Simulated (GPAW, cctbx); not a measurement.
## Bonding in Mn3PdN as X-rays see it

Question: by how much does bonding change the X-ray structure factors of Mn3PdN, how firmly does DFT give the change, and what does a routine refinement make of it?

The structure was built from the perovskite structure type, with a starting volume within about 10 % of a database entry's, and then relaxed; it need not be the stable form. All numbers below are calculated.

## Step 1: Relax the structure

The density hangs on the geometry, so cell and atoms are relaxed first, with the symmetry held. The cutoff is set higher than for the density because stress converges slowly with plane waves.

Settings: GPAW 26.7.0, PBE, 900 eV, 5×5×5 k-points, Fermi–Dirac width 0.1 eV, spin-polarised, BFGS to 0.03 eV/Å.

```text
cell
1.0
     3.801997869    0.000000000    0.000000000
     0.000000000    3.801997869    0.000000000
     0.000000000    0.000000000    3.801997869
Pd N Mn
1 1 3
Direct
0.000000000 0.000000000 0.000000000
0.500000000 0.500000000 0.500000000
0.000000000 0.500000000 0.500000000
0.500000000 0.000000000 0.500000000
0.500000000 0.500000000 0.000000000
```

```console
$ OMP_NUM_THREADS=1 mpirun -n 4 gpaw python run.py > gpaw.log
```

```text
BFGS:    0      -42.033180        1.182768
BFGS:    1      -42.091080        1.094248
BFGS:    2      -42.369241        0.069010
BFGS:    3      -42.370364        0.000601
cell  3.9390 3.9390 3.9390  90.00 90.00 90.00
volume 61.116 A^3, largest force 0.000 eV/A, largest stress 0.01 GPa
```

After 3 steps the volume has changed by +11.2 % and the energy by -0.337 eV; the largest stress left is 0.01 GPa. It took 68 s on 4 cores of INTEL(R) XEON(R) PLATINUM 8581C CPU @ 2.10GHz (Emerald Rapids) (shared host), peak memory 1.2 GiB.

Relaxed structure: Pm-3m (no. 221), a = 3.9390 Å, b = 3.9390 Å, c = 3.9390 Å, α = 90.00°, β = 90.00°, γ = 90.00°.

```
atom  mult.    x    y    z
 Pd1      1    0    0    0
 Mn1      3    0  1/2  1/2
  N1      1  1/2  1/2  1/2
```

## Step 2: The all-electron density

X-rays see the whole electron density, so the PAW density is rebuilt with its core regions. Subtracting spherical free atoms from the same code cancels the cores and leaves the deformation density Δρ, the part due to bonding.

Settings: PBE, 550 eV, 6×6×6 k-points, Fermi–Dirac width 0.1 eV, spin-polarised; primitive cell of 5 atoms.

```console
$ OMP_NUM_THREADS=1 mpirun -n 4 gpaw python run.py > gpaw.log
```

```text
|iter:   1|       0s |  -53.905258 | +0.47 |       | +12.0144|
|iter:   2|       2s |  -43.028712 | -0.85 | -0.61 | +11.7485|
|iter:   3|       3s |  -42.209375 | -1.92 | -1.08 | +11.6276|
...
|iter:  12|      14s |  -41.970160c| -5.94 | -3.62 |  +9.3896|
|iter:  13|      15s |  -41.970151c| -6.95 | -4.06c|  +9.3898|
|iter:  14|      16s |  -41.970152c| -7.69c| -4.45c|  +9.3910|
```

```text
grid (48, 48, 48)  electrons 128.000  moved by bonding 1.032 e
deformation density beyond 0.5 A of the nuclei: max 0.159, min -0.225 e/A^3
atom        x       y       z   Voronoi charge  moment
Pd1    0.0000  0.0000  0.0000      0.309       0.38
Mn2    0.0000  0.5000  0.5000      0.011       2.96
Mn3    0.5000  0.0000  0.5000      0.011       2.96
Mn4    0.5000  0.5000  0.0000      0.011       2.96
N 5    0.5000  0.5000  0.5000     -0.341      -0.06
mean inner potential of superposed free atoms 24.850 V
total magnetic moment 9.391 muB
```

Deformation density in a plane through the shortest contact of the Mn atom at the origin, in 0.01 e/Å³ (clipped at ±99); x from -1.6 to 3.6 Å, y from 2.4 down to -2.4 Å:

```text
  2   2  -5 -18   .   . -21  -9   2   2   1   2   2   0 -12 -21
  1   3   2  -6 -12 -13  -8   0   3   2   0   0   2   3  -2 -10
  0   1   3   3   2   2   3   3   2   0  -1  -1   1   2   3   3
  0   0   1   2   3   3   2   1   1   0   0   0   0   1   1   2
  6   2  -1  -2   1   2  -1  -1   1   5   7   6   4   0  -1  -1
 10   8  -1  -2  19   .   4  -4   7   8   .  10   7   4  -5  11
  .  10   0 -19   .   . -34  -5  10  12   .   .  14   8  -9   .
 10   8  -1  -2  19   .   4  -4   7   8   .  10   7   4  -5  11
  6   2  -1  -2   1   2  -1  -1   1   5   7   6   4   0  -1  -1
  0   0   1   2   3   3   2   1   1   0   0   0   0   1   1   2
  0   1   3   3   2   2   3   3   2   0  -1  -1   1   2   3   3
  1   3   2  -6 -12 -13  -8   0   3   2   0   0   2   3  -2 -10
  2   2  -5 -18   .   . -21  -9   2   2   1   2   2   0 -12 -21
```

Atoms in or within 0.15 Å of the plane: Mn (0.0, 0.0), N (2.0, 0.0) Å. Dots mark points within about 0.45 Å of a nucleus; large values next to them are atomic features.

N gains most (-0.34 e) and Pd loses most (+0.31 e); N is the most electronegative element, but the order of the others doesn't follow electronegativity. Such charges fall far short of formal ones, since overlapping free atoms already put density on their neighbours. Along the shortest contact from the Mn atom at the map's origin, Mn–N at 1.97 Å, Δρ is +0.04 e/Å³ at the midpoint; the highest value on the line, +0.14, lies at the edge of the range, 0.5 Å from N, and is an atomic rather than a bond feature: little sits at the middle, as in a polar contact, whose build-up shifts to the more electronegative atom. At the midpoints of other shortest contacts it is +0.04 (Pd–Mn, 2.79 Å) and -0.01 (Mn–Mn, 2.79 Å) e/Å³. Point values carry grid noise of about 0.01 e/Å³. The cell's moment is 9.39 μB; the largest inside an atomic sphere is 2.96 μB. The run needed 14 iterations, 27 s.

## Step 3: Structure factors

The Fourier components of Δρ, added to those of the free atoms, give the static X-ray structure factors; the Mott–Bethe relation turns them into the Fourier components V of the potential that fast electrons feel.

```text
static structure factors of the conventional cell: F in electrons, V (Mott-Bethe) in volts
   h  k  l      d  |F| table  |F| free   |F| DFT   change   |V| free  |V| DFT  change %
   0  1  0  3.9390    14.352    14.263    13.784   -0.480     0.306    0.252    -17.8
   0  1  1  2.7853    23.714    23.674    23.545   -0.129     2.517    2.592      3.0
   1  1  1  2.2742    86.862    86.553    86.085   -0.468    10.646   10.828      1.7
   0  2  0  1.9695    89.550    89.246    89.128   -0.118    11.274   11.308      0.3
   0  2  1  1.7616    12.691    12.764    12.495   -0.269     0.288    0.350     21.8
   1  2  1  1.6081    18.606    18.672    18.642   -0.030     1.809    1.815      0.3
   0  2  2  1.3926    73.667    73.606    73.699    0.093     7.912    7.898     -0.2
   1  2  2  1.3130    11.706    11.755    11.809    0.054     0.290    0.283     -2.4
   0  3  0  1.3130    11.706    11.755    11.934    0.179     0.290    0.267     -8.0
   0  3  1  1.2456    16.301    16.365    16.355   -0.010     1.354    1.355      0.1
   1  3  1  1.1877    61.457    61.492    61.611    0.119     5.555    5.542     -0.2
   2  2  2  1.1371    63.945    64.024    64.133    0.109     6.204    6.193     -0.2
   0  3  2  1.0925    11.094    11.139    11.266    0.127     0.256    0.245     -4.4
   1  3  2  1.0527    15.030    15.096    15.101    0.005     1.073    1.072     -0.0
```

The largest X-ray change is -0.48 e on 010, 3.4 % of |F|. For electrons V goes as (Z − F)/g², so a change of F counts against Z − F, which is small at low angle and wherever the atoms' terms cancel: |V| of 021 moves by +21.8 % (0.29 to 0.35 V) against -2.1 % in |F|. The last three rows change by 0.13 e or less, against 0.48 e at the top: the effect is concentrated at low angle. The tabulated Hartree–Fock atoms differ from the free DFT atoms by up to 0.31 e, so the choice of reference atom matters too.

## Step 4: The functional ladder

The same geometry is run with other functionals, to see whether the bonding signal is larger than the spread between approximations. Free atoms are LDA for LDA and PBE otherwise; meta-GGAs and hybrids keep PBE cores. Any other changed setting is in the row's label.

```
   run  ΔF 010 (e)  ΔF 111 (e)  ΔF 021 (e)  q(N) (e)  moved (e)  time
   PBE      -0.480      -0.468      -0.269    -0.341      1.032  27 s
   LDA      -0.477      -0.451      -0.244    -0.319      0.940  27 s
r2SCAN      -0.448      -0.492      -0.353    -0.395      1.192  68 s
```

At the base's settings ΔF(010) spans -0.480 to -0.448 e, a spread of 7 % of the PBE value; over the three listed reflections the spread is at most 41 %, so the sign holds and the size hangs on the functional. The magnetic state differs between the runs (cell moments PBE 9.39, LDA 8.58, r2SCAN 10.97 μB), and that enters the spread. Times are from shared hosts.

## Step 5: Refining ordinary atoms against data with bonding

Routine crystallography fits spherical atoms. To see the bias, intensities are simulated from tabulated atoms plus the DFT change ΔF, so that bonding alone can misfit (2800 reflections of the full sphere, merged to the counts below, to 0.45 Å, 0.5 % proportional noise plus counting noise, assumed isotropic U as listed, Δρ smeared by the mean U) and refined with cctbx over different ranges.

```csv
range,data,R1,GooF,U Pd1 (true 0.0079),U Mn1 (true 0.0098),U N1 (true 0.014),largest shift (Å),"Δρ max, min (e/Å³)"
all data,101,0.0033,1.54,0.0079,0.0098,0.0141,0.0000,"0.14, -0.26"
"low resolution, d > 0.84",22,0.0035,2.42,0.0076,0.0096,0.0141,0.0000,"0.12, -0.09"
"high order, d < 0.75",71,0.0026,0.96,0.0079,0.0098,0.0141,0.0000,"0.10, -0.13"
"occupancies free, d > 0.7",33,0.0034,2.13,0.0077,0.0098,0.0155,0.0000,"0.09, -0.15"
```

With all data GooF is 1.54, so the misfit of spherical atoms stands above the noise; the top residual peak lies 0.60 Å from N and 1.37 Å from Mn. U of Pd1 is off by -4 % at low resolution and by +0 % from high-order data, where mostly the cores scatter (GooF 0.96). Symmetry fixes every coordinate, so the shifts are zero by construction. With Pd1 held at 1 and the scale free, the other occupancies refine to Mn1 1.002(0.002) and N1 1.031(0.017), within three s.u. of full.

## Step 6: Answer

Bonding moves 1.03 e in the primitive cell of Mn3PdN and changes the structure factors of the conventional cell in the table above by at most 0.48 e (010, 3.4 %). The shortest bond, Mn–N, has Δρ = +0.04 e/Å³ at its midpoint, low for a shared bond; with the charge transfer this is a polar contact. At the base's settings ΔF(010) spans -0.480 to -0.448 e, a spread of 7 % of the PBE value; over the three listed reflections the spread is at most 41 %, so the sign holds and the size hangs on the functional. With all data GooF is 1.54, so the misfit of spherical atoms stands above the noise. Limits: static density, frozen cores, no spin–orbit coupling; a ferromagnetic start is the only order tried, and the real ground state may be antiferromagnetic or insulating; no Hubbard U on Mn.

[Outputs are excerpts: Python notices, other lines and further rows are left out; steps that failed or that the build refused (PBEsol, TPSS) are not shown.]

[Logs are printed without paths, hosts, clocks, repeated set-up lines and the standing remarks that a program may print on its own settings, such as how far it seeks lower states.]
